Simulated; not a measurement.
## Stack of 2H-MoS2 under 2H-MoSSe, shifted by two thirds of the diagonal in a perpendicular field

What dipole does a perpendicular field induce in the stack of 2H-MoS2 under 2H-MoSSe, shifted by two thirds of the diagonal, and does the gap follow? A positive field points along +c.

Method: plane-wave DFT, PBE-D3(BJ), built-in PAW.

### Step 1. The structure

The cell holds 6 atoms: 3 S, 2 Mo and 1 Se. Cell: a = 3.215 Å, b = 3.215 Å, c = 50.406 Å, α = 90.0°, β = 90.0°, γ = 120.0°. Regions: layer 1: 2H-MoS2, 3 atoms (2 S and 1 Mo); layer 2: 2H-MoSSe, 3 atoms (1 Se, 1 Mo and 1 S). Vacuum lies along c.

### Step 2. Relaxation

The starting cell is a guess, so the in-plane lattice and the atoms are relaxed first, with the slab cut off from its images along the normal.

Contents of input.yaml:

```yaml
crystal:
  lattice:
    - [3.215, 0.0, 0.0]
    - [-1.6075, 2.7842716732, 0.0]
    - [0.0, 0.0, 50.4056691145]
  atoms:
    - { symbol: S, position: [0.3333333333, 0.6666666667, 0.4037244294] }
    - { symbol: Mo, position: [0.0, 0.0, 0.4360878301] }
    - { symbol: S, position: [0.3333333333, 0.6666666667, 0.4684512308] }
    - { symbol: Se, position: [0.0, 0.0, 0.5289602976] }
    - { symbol: Mo, position: [0.6666666667, 0.3333333333, 0.5648377197] }
    - { symbol: S, position: [0.0, 0.0, 0.5962755706] }
  periodic: [true, true, false]
kpoints:
  mp_grid: { grid: [12, 12, 1] }
hamiltonian:
  xc: pbe
  dispersion: d3bj
scf:
  occupations: { method: fermi_dirac, width: 0.05 }
  convergence: { dr2_threshold: 1.0e-09 }
relax:
  f_tol: 0.004
  max_steps: 90
  cell: {}
output:
  write_potential: true
  write_density: true
  volumetric_format: npy
```

Launch:

```sh
$ dft run input.yaml --threads 2 --pin off --max-ram 3072MiB --backend cpu --events-out ev --progress --plain --runs-dir out
```

Numbers of over 12 decimals in the logs are rounded to 6 here.

The log of the run:

```text
Warning: relax.cell: scf.convergence.dr2_threshold = 1e-9 eV is looser than the 1.54514371011e-10 eV advised for a relaxation that steers and ends on the stress (1e-10 eV for each atom of the cell: 6, times the square of relax.cell.stress_2d_tol = 0.05 N/m over 19.7 Å (the atoms' height at the walk's start and 5 Å past either face), 2.537e-2 GPa, over a crystal's default 0.05). What an SCF threshold leaves in a stress goes as its square root, and in the free energy as the threshold itself, and one threshold admits the most on a small cell: [figures from the program's tests cut] Set scf.convergence.dr2_threshold to 1.54514371011e-10 eV or tighter. [rest of the remark cut]
Engine: dft, x86_64-unknown-linux-gnu
Pseudopotentials: kind: paw
Pseudopotential: S, paw, valence charge 6, recommended cutoff 420 eV (normal), S.paw
Pseudopotential: Mo, paw, valence charge 14, recommended cutoff 420 eV (normal), Mo.paw
Pseudopotential: Se, paw, valence charge 16, recommended cutoff 420 eV (normal), Se.paw
Functional definition: PBE
  parameter kappa = 0.804
  parameter beta = 0.066725
  exchange = pbe_x(kappa = kappa, mu = beta*pi^2/3)
  correlation = pbe_c(beta = beta)
Crystal: 6 atoms, lattice volume = 451.203 Å³
Basis set: ecut = 420 eV, 9001 PW (Γ), exchange–correlation on 48×48×720 points (8 copies of the dense FFT grid, shifted against one another)
Bands: 38, of which v1, the nominal top of the filled ones, is band 31 counted from 1 (30 counted from 0)
Symmetry: 6 space group operations
Space group: P3m1 (ITA 156), of the structure as read, at distance tolerance 7.7e-5 Å
k-points: 19 of 144 (time reversal used)
Non-local potential: S, projectors of the file, l = 0: 2, l = 1: 2, l = 2: 2
Non-local potential: Mo, projectors of the file, l = 0: 3, l = 1: 2, l = 2: 2, l = 3: 1
Non-local potential: Se, projectors of the file, l = 0: 2, l = 1: 2, l = 2: 3, l = 3: 1
PAW form: soft (Blöchl's): semilocal exchange-correlation on the pseudo side does not see the compensation charge
PAW one-centre angular grid: S, 110 points (default); XC on 64 Gauss nodes
PAW one-centre angular grid: Mo, 590 points (default); XC on 64 Gauss nodes
PAW one-centre angular grid: Se, 590 points (default); XC on 64 Gauss nodes
Initial density: superposition of atomic densities (neutral atoms: chi_scale 0, normalization atom), corrected by the library's trained network
Initial wavefunctions: pseudopotential atomic-orbital guess
Functional: x = pbe(κ = 0.804, μ = 0.219515), c = pbe(β = 0.066725)
SCF iter   1: F=—  HF=-18094.263608 eV  |F-HF|=—  |Δ(HF+E_count)|=         —  Δρ=2.92e-3  dr2=5.22e-2  ethr=1.77e-3  ⟨swp⟩=15.9  Hψ=5195  notcnv=0
preconditioner: auto → Resta (q_TF=auto, 1.960 Å⁻¹)  ε∞=3.0  [insulator: Δε(μ)=1.148 eV  Ē_g=7.500 eV  σ=0.050 eV  W_gap=1.00  n_scr=30 (ndim 8)  ℏωp=10.5 eV  f_vac=0.735  D(μ)=0.00/eV (n_scr^D=0)  ε∞_Penn≈3.0  vacuum switching on, ρ_ref=4.1e-3 e/Å³]
SCF iter   2: F=—  HF=-18094.273511 eV  |F-HF|=—  |Δ(HF+E_count)|=   9.90e-3  Δρ=1.99e-3  dr2=8.07e-2  ethr=8.42e-5  ⟨swp⟩=3.4  Hψ=1714  notcnv=0  defer=19
SCF iter   3: F=—  HF=-18094.270365 eV  |F-HF|=—  |Δ(HF+E_count)|=   3.15e-3  Δρ=1.24e-3  dr2=1.61e-2  ethr=8.42e-5  ⟨swp⟩=2.7  Hψ=1189  notcnv=0  defer=19
SCF iter   4: F=—  HF=-18094.271616 eV  |F-HF|=—  |Δ(HF+E_count)|=   1.25e-3  Δρ=6.57e-4  dr2=4.90e-3  ethr=2.60e-5  ⟨swp⟩=2.3  Hψ=1078  notcnv=0  defer=16
SCF iter   5: F=—  HF=-18094.271485 eV  |F-HF|=—  |Δ(HF+E_count)|=   1.31e-4  Δρ=2.13e-4  dr2=2.30e-4  ethr=7.90e-6  ⟨swp⟩=2.8  Hψ=1076  notcnv=0  defer=16
SCF iter   6: F=—  HF=-18094.271596 eV  |F-HF|=—  |Δ(HF+E_count)|=   1.11e-4  Δρ=9.55e-5  dr2=9.74e-5  ethr=3.71e-7  ⟨swp⟩=3.2  Hψ=1528  notcnv=0  defer=16
SCF iter   7: F=—  HF=-18094.271525 eV  |F-HF|=—  |Δ(HF+E_count)|=   7.08e-5  Δρ=4.30e-5  dr2=1.50e-5  ethr=1.57e-7  ⟨swp⟩=2.8  Hψ=1030  notcnv=0  defer=16
SCF iter   8: F=—  HF=-18094.271524 eV  |F-HF|=—  |Δ(HF+E_count)|=   1.67e-6  Δρ=1.40e-5  dr2=1.15e-6  ethr=2.41e-8  ⟨swp⟩=3.2  Hψ=1243  notcnv=0  defer=16
SCF iter   9: F=—  HF=-18094.271391 eV  |F-HF|=—  |Δ(HF+E_count)|=   1.32e-4  Δρ=7.27e-6  dr2=6.12e-7  ethr=1.86e-9  ⟨swp⟩=3.2  Hψ=1527  notcnv=0  defer=16
SCF iter  10: F=—  HF=-18094.271391 eV  |F-HF|=—  |Δ(HF+E_count)|=   4.45e-8  Δρ=2.92e-6  dr2=4.18e-8  ethr=9.88e-10  ⟨swp⟩=2.6  Hψ=1016  notcnv=0  defer=16
SCF iter  11: F=—  HF=-18094.271391 eV  |F-HF|=—  |Δ(HF+E_count)|=   6.29e-8  Δρ=1.31e-6  dr2=2.89e-8  ethr=6.74e-11  ⟨swp⟩=3.0  Hψ=1503  notcnv=0  defer=16
SCF iter  12: F=—  HF=-18094.271391 eV  |F-HF|=—  |Δ(HF+E_count)|=   9.67e-9  Δρ=4.50e-7  dr2=1.84e-9  ethr=4.67e-11  ⟨swp⟩=2.8  Hψ=1134  notcnv=0  defer=16
SCF iter  13: F=—  HF=-18094.271391 eV  |F-HF|=—  |Δ(HF+E_count)|=   1.50e-9  Δρ=2.05e-7  dr2=1.14e-9  ethr=1.61e-12  ⟨swp⟩=12.1  Hψ=5573  notcnv=0
SCF iter  14: F=-18094.271391 eV  HF=-18094.271391 eV  |F-HF|=1.42e-10  |Δ(HF+E_count)|=  6.51e-10  Δρ=7.15e-8  dr2=8.18e-11  ethr=1.61e-12  ⟨swp⟩=9.4  Hψ=4246  notcnv=0
SCF 1 converged in 14 iterations: F = -18094.271391 eV  dr2 = 8.18e-11
  greatest PAW one-centre occupation: 1.000 electrons in one spin orbital (limit 2), on the Se atom at site 3 (counted from 0), in its partial waves of l = 2
relax step   1: F+E_penalty+E_count = -18094.27139144 eV  Δ(F+E_penalty+E_count) = +0.000e0 eV  max|allowed force component| = 1.417e0 eV/Å  Δτ_max = 0.0000 Å  P = -7.920 N/m  Ω = 451.203 Å³  fix = [c, alpha, beta]  reactions: c +0.000 N/m  (14 SCF iters, accepted)
Crystal: 6 atoms, lattice volume = 448.601 Å³
Basis set: ecut = 420 eV, 8929 PW (Γ), exchange–correlation on 48×48×720 points (8 copies of the dense FFT grid, shifted against one another)
Initial density: handed on by an earlier stage of this run
Initial wavefunctions: those handed on with the density
iter 1 solved again at ethr=4.03e-4 eV; its pass at ethr=3.10e-3 eV (dr2=2.50e-1 eV) is discarded
SCF iter   1: F=—  HF=-18094.357083 eV  |F-HF|=—  |Δ(HF+E_count)|=         —  Δρ=7.15e-3  dr2=2.75e-1  ethr=4.03e-4  ⟨swp⟩=2.4  Hψ=5748  notcnv=0
eigensolver tolerance schedule calibrated: the retry pair's looser diagonalisation under-reported the residual by θ = 0.09 (0.10/decade); ethr = c·dr2/N_el runs at the constant in force after the calibration composes with the one it found (an armed cap, an earlier calibration), c = 9.4e-2
preconditioner: auto → Resta (q_TF=auto, 1.962 Å⁻¹)  ε∞=2.7  [insulator: Δε(μ)=0.426 eV  Ē_g=7.959 eV  σ=0.050 eV  W_gap=0.97  n_scr=30 (ndim 8)  ℏωp=10.5 eV  f_vac=0.744  D(μ)=0.01/eV (n_scr^D=0)  ε∞_Penn≈2.7  vacuum switching on, ρ_ref=4.6e-3 e/Å³]
[...]
SCF iter   8: F=—  HF=-18094.509661 eV  |F-HF|=—  |Δ(HF+E_count)|=   2.11e-5  Δρ=2.80e-5  dr2=4.34e-6  ethr=2.96e-8  ⟨swp⟩=3.5  Hψ=1656  notcnv=0  defer=4
SCF iter   9: F=—  HF=-18094.509529 eV  |F-HF|=—  |Δ(HF+E_count)|=   1.32e-4  Δρ=1.83e-5  dr2=2.59e-6  ethr=7.00e-9  ⟨swp⟩=3.2  Hψ=1267  notcnv=0  defer=4
SCF iter  10: F=—  HF=-18094.509529 eV  |F-HF|=—  |Δ(HF+E_count)|=   1.35e-7  Δρ=4.47e-6  dr2=1.07e-7  ethr=4.18e-9  ⟨swp⟩=3.1  Hψ=1219  notcnv=0  defer=4
SCF iter  11: F=—  HF=-18094.509529 eV  |F-HF|=—  |Δ(HF+E_count)|=   1.10e-7  Δρ=2.00e-6  dr2=1.54e-8  ethr=1.73e-10  ⟨swp⟩=3.0  Hψ=1550  notcnv=0  defer=4
SCF iter  12: F=—  HF=-18094.509529 eV  |F-HF|=—  |Δ(HF+E_count)|=   2.69e-8  Δρ=6.86e-7  dr2=4.40e-9  ethr=2.48e-11  ⟨swp⟩=3.0  Hψ=1550  notcnv=0  defer=4
SCF iter  13: F=-18094.509529 eV  HF=-18094.509529 eV  |F-HF|=8.48e-10  |Δ(HF+E_count)|=  4.37e-11  Δρ=3.28e-7  dr2=9.54e-10  ethr=1.61e-12  ⟨swp⟩=10.6  Hψ=6515  notcnv=0
SCF 3 converged in 13 iterations: F = -18094.509529 eV  dr2 = 9.54e-10
relax step   3: F+E_penalty+E_count = -18094.50952921 eV  Δ(F+E_penalty+E_count) = -1.980e-1 eV  max|allowed force component| = 2.441e-1 eV/Å  Δτ_max = 0.1929 Å  P = -0.217 N/m  Ω = 441.824 Å³  energy of the carried Pulay correction = +2.535e-4 eV  fix = [c, alpha, beta]  reactions: c -0.000 N/m  (13 SCF iters, accepted)
[...]
relax step   4: F+E_penalty+E_count = -18094.50884013 eV  Δ(F+E_penalty+E_count) = +6.891e-4 eV  max|allowed force component| = 5.716e-2 eV/Å  Δτ_max = 0.1313 Å  P = -0.437 N/m  Ω = 442.832 Å³  energy of the carried Pulay correction = +2.260e-4 eV  fix = [c, alpha, beta]  (15 SCF iters, rejected (line search))
[...]
relax step   5: F+E_penalty+E_count = -18094.51478145 eV  Δ(F+E_penalty+E_count) = -5.252e-3 eV  max|allowed force component| = 5.323e-2 eV/Å  Δτ_max = 0.0459 Å  P = +0.156 N/m  Ω = 442.577 Å³  energy of the carried Pulay correction = +2.330e-4 eV  fix = [c, alpha, beta]  reactions: c +0.000 N/m  (15 SCF iters, accepted)
[...]
relax step   6: F+E_penalty+E_count = -18094.51497685 eV  Δ(F+E_penalty+E_count) = -1.954e-4 eV  max|allowed force component| = 3.634e-3 eV/Å  Δτ_max = 0.0089 Å  P = +0.011 N/m  Ω = 442.611 Å³  energy of the carried Pulay correction = +2.320e-4 eV  fix = [c, alpha, beta]  reactions: c +0.000 N/m  (11 SCF iters, accepted)
Initial wavefunctions: pseudopotential atomic-orbital guess (no wavefunctions were taken with the density)
iter 1 solved again at ethr=9.50e-8 eV; its pass at ethr=3.10e-3 eV (dr2=5.89e-5 eV) is discarded
SCF iter   1: F=—  HF=-18094.514897 eV  |F-HF|=—  |Δ(HF+E_count)|=         —  Δρ=1.34e-5  dr2=1.19e-7  ethr=9.50e-8  ⟨swp⟩=6.5  Hψ=8914  notcnv=0
preconditioner: auto → Resta (q_TF=auto, 1.966 Å⁻¹)  ε∞=2.8  [insulator: Δε(μ)=0.906 eV  Ē_g=7.852 eV  σ=0.050 eV  W_gap=1.00  n_scr=30 (ndim 8)  ℏωp=10.6 eV  f_vac=0.742  D(μ)=0.00/eV (n_scr^D=0)  ε∞_Penn≈2.8  vacuum switching on, ρ_ref=4.5e-3 e/Å³]
SCF iter   2: F=—  HF=-18094.514726 eV  |F-HF|=—  |Δ(HF+E_count)|=   1.71e-4  Δρ=6.54e-6  dr2=3.22e-8  ethr=1.93e-10  ⟨swp⟩=4.3  Hψ=2150  notcnv=0
SCF iter   3: F=—  HF=-18094.514726 eV  |F-HF|=—  |Δ(HF+E_count)|=   2.70e-8  Δρ=1.95e-6  dr2=6.65e-8  ethr=5.19e-11  ⟨swp⟩=3.0  Hψ=1507  notcnv=0
SCF iter   4: F=—  HF=-18094.514726 eV  |F-HF|=—  |Δ(HF+E_count)|=   4.21e-9  Δρ=8.69e-7  dr2=4.89e-9  ethr=5.19e-11  ⟨swp⟩=2.8  Hψ=1073  notcnv=0
SCF iter   5: F=-18094.514726 eV  HF=-18094.514726 eV  |F-HF|=9.09e-11  |Δ(HF+E_count)|=  6.04e-10  Δρ=3.03e-7  dr2=5.67e-10  ethr=1.61e-12  ⟨swp⟩=13.9  Hψ=6765  notcnv=0
SCF 7 converged in 5 iterations: F = -18094.514726 eV  dr2 = 5.67e-10
relax step   7: F+E_penalty+E_count = -18094.51472599 eV  Δ(F+E_penalty+E_count) = +2.509e-4 eV  max|allowed force component| = 3.683e-3 eV/Å  Δτ_max = 0.0000 Å  P = +0.013 N/m  Ω = 442.611 Å³  fix = [c, alpha, beta]  reactions: c +0.000 N/m  stress off target by 1.34e-2 N/m on what of the cell is left free  SCF on the basis re-selected at this cell (its energy is not comparable with the rows above)  (5 SCF iters)
basis re-selected at this cell: Δ(F+E_penalty+E_count) = +2.509e-4 eV, ΔP = +0.002 N/m vs the last step (what re-selecting the basis moved, of the pressure what is left beyond the Pulay correction that the steps carried, after the strain that the cell walked since its last selection, with what the two solves' SCF thresholds leave and, on support functions, any second-order correction that the steps lacked; it is no m [...]
WARN: The output density's exchange-correlation potential varies sharply where the density is thin. Do not read a vacuum level from v_tot or v_xc, or from such a field of the output density. On a cell that repeats whose density bears no net charge and no dipole along the vacuum's axis use v_es (v_loc + v_h of the components); under efield.dipole_correction with no amplitude use v_es + v_field, which holds any externa [...]
SCF converged after 5 iterations
Free energy (F): -18094.514726 eV
Harris-Foulkes:  -18094.514726 eV  (|F-HF|=9.09e-11)
Internal energy: -18094.514722 eV  (E = F + TS)
E sigma→0 (E₀):  -18094.514724 eV
Entropy (-TS):   -0.000004 eV (-0.001 meV/atom)
Fermi energy:    -5.109861 eV
--- Per-component energies (eV) ---
  E_band       = -1683.699946
  E_kinetic    = 1324.985169
  E_local      = -363372.150612  (includes V_loc(G=0)·N_el)
  E_nonlocal   = -225.253488
  E_hartree    = 180746.696255
  E_xc         = -764.713054
  E_vxc        = -821.547710  (∫ρ·V_xc dr)
  E_paw        = -10114.308722  (= ΣΔE_a)
  E_vpaw       = -83.125797  (= ΣTr[D̂ρ^β])
  E_aug_tail   = -0.000513  (compensation charges beyond the density's cutoff)
  E_ewald      = 174312.543140
  E_disp       = -2.312895  (pairwise vdW)
  E_smearing   = -0.000004  (= −TS)
  E_closure    = 0.000000  (closes the sum)
  Σ components = -18094.514726   (vs F -18094.514726, Δ=0.00e0)
--- Forces (eV/Å), atoms counted from 1 ---
  atom   1  S      0.00000000    -0.00000000    -0.00053633
  atom   2  Mo     0.00000000     0.00000000    -0.00107196
  atom   3  S      0.00000000    -0.00000000    -0.00119718
  atom   4  Se     0.00000000     0.00000000     0.00135098
  atom   5  Mo     0.00000000    -0.00000000    -0.00223181
  atom   6  S      0.00000000    -0.00000000     0.00368263
  max |Σ_I F_I| component: 3.67e-6 eV/Å
--- 2D stress c σ (N/m, compression-positive) ---
        0.013355       0.000000       0.000000
        0.000000       0.013355       0.000000
        0.000000       0.000000       0.000000
  P = ½ c Tr σ = 0.0134 N/m
--- Band table (eV; the first three rows and the last of 19) ---
  k-point 0: bands = [... 27 lower, -6.6973, -6.6973, -6.1495, -5.5712, -3.5623, -3.5623, -3.3037, -3.3037, ... 3 higher]
  k-point 1: bands = [... 27 lower, -6.8416, -6.6772, -6.1240, -5.6769, -3.6788, -3.5297, -3.4295, -3.3743, ... 3 higher]
  k-point 2: bands = [... 27 lower, -7.0794, -6.7794, -6.3679, -5.9687, -3.9511, -3.7246, -3.6942, -3.2622, ... 3 higher]
  k-point 18: bands = [... 27 lower, -8.4653, -7.8346, -6.3349, -5.6066, -4.6649, -3.8447, -3.2574, -3.0681, ... 3 higher]
  the weakly bound empty levels are not read free of the cell's end (no_gap_told)
--- Relaxed structure (6 steps of the walk, 5 accepted, 1 SCFs on fresh bases) ---
  F+E_penalty+E_count = -18094.51472599 eV   max|allowed force component| = 3.683e-3 eV/Å   (the final SCF, on the basis selected at the relaxed cell)
  cell:  # Å, volume = 442.6114 Å³
    - [3.184244, 0.0, 0]
    - [-1.592122, 2.757636, 0]
    - [0, 0, 50.4056691145]
  atoms:
    - { symbol: S, position: [0.333333, 0.666667, 0.407307] }
    - { symbol: Mo, position: [-1.233581138454445e-17, -1.8503717079240052e-17, 0.438184] }
    - { symbol: S, position: [0.333333, 0.666667, 0.469042] }
    - { symbol: Se, position: [-1.2335811384544452e-17, -1.8503717079240055e-17, 0.528331] }
    - { symbol: Mo, position: [0.666667, 0.333333, 0.562412] }
    - { symbol: S, position: [-1.233581138454445e-17, -1.8503717079240052e-17, 0.593061] }
```

It took 5.6 min on 2 threads of Intel Xeon at 2.50GHz (Skylake/Cascade Lake), shared host; peak memory 0.8 GiB.

Relaxation path:

```
step  energy less that of the first step (eV)  largest force component (eV/Å)  volume (Å³)
   1                                   0.0000                          1.4169       451.20
   2                                  -0.0402                          2.2704       448.60
   3                                  -0.2381                          0.2441       441.82
   4                                  -0.2374                          0.0572       442.83
   5                                  -0.2434                          0.0532       442.58
   6                                  -0.2436                          0.0036       442.61
  7*                                  -0.2433                          0.0037       442.61
```

Relaxation steps marked * repeat the geometry before them on a plane-wave basis chosen anew for their cell, so energy and pressure can jump there. Relaxation step 4 was tried and not accepted.

The run keeps the 6 symmetry operations that it works with, so distortions that break them were not tested.

```
cell as run  before  after  change
      a (Å)   3.215  3.184  -1.0 %
      b (Å)   3.215  3.184  -1.0 %
```

The atoms that moved most (Å, along periodic axes as changes of fractional coordinates times the final cell, across vacuum about the mean position):

```
atom     dx     dy      dz  length
  S1  0.000  0.000   0.181   0.181
  S6  0.000  0.000  -0.162   0.162
 Mo5  0.000  0.000  -0.122   0.122
 Mo2  0.000  0.000   0.106   0.106
 Se4  0.000  0.000  -0.032   0.032
  S3  0.000  0.000   0.030   0.030
```

Final coordinates:

```xyz
6
Lattice="3.1842 0.0000 0.0000 -1.5921 2.7576 0.0000 0.0000 0.0000 50.4057" Properties=species:S:1:pos:R:3
S     0.0000    1.8384   20.5306
Mo    0.0000    0.0000   22.0870
S     0.0000    1.8384   23.6424
Se    0.0000    0.0000   26.6309
Mo    1.5921    0.9192   28.3488
S     0.0000    0.0000   29.8936
```

The lattice constant a goes from 3.215 to 3.184 Å.

(Part 1 of 3 ends here.)

[Logs are printed without paths, hosts, clocks, repeated set-up lines and the standing remarks that a program may print on its own settings, such as how far it seeks lower states.]

[Hosts, paths, dates, database ids (printed as entryN), source tags and the programs' standing remarks are cut or masked in the printed files.]

[Maps of the electrostatic potential energy from the program leave out the sawtooth potential of an applied field or a dipole correction, so their vacuum need not be flat; planar profiles and work functions include it.]
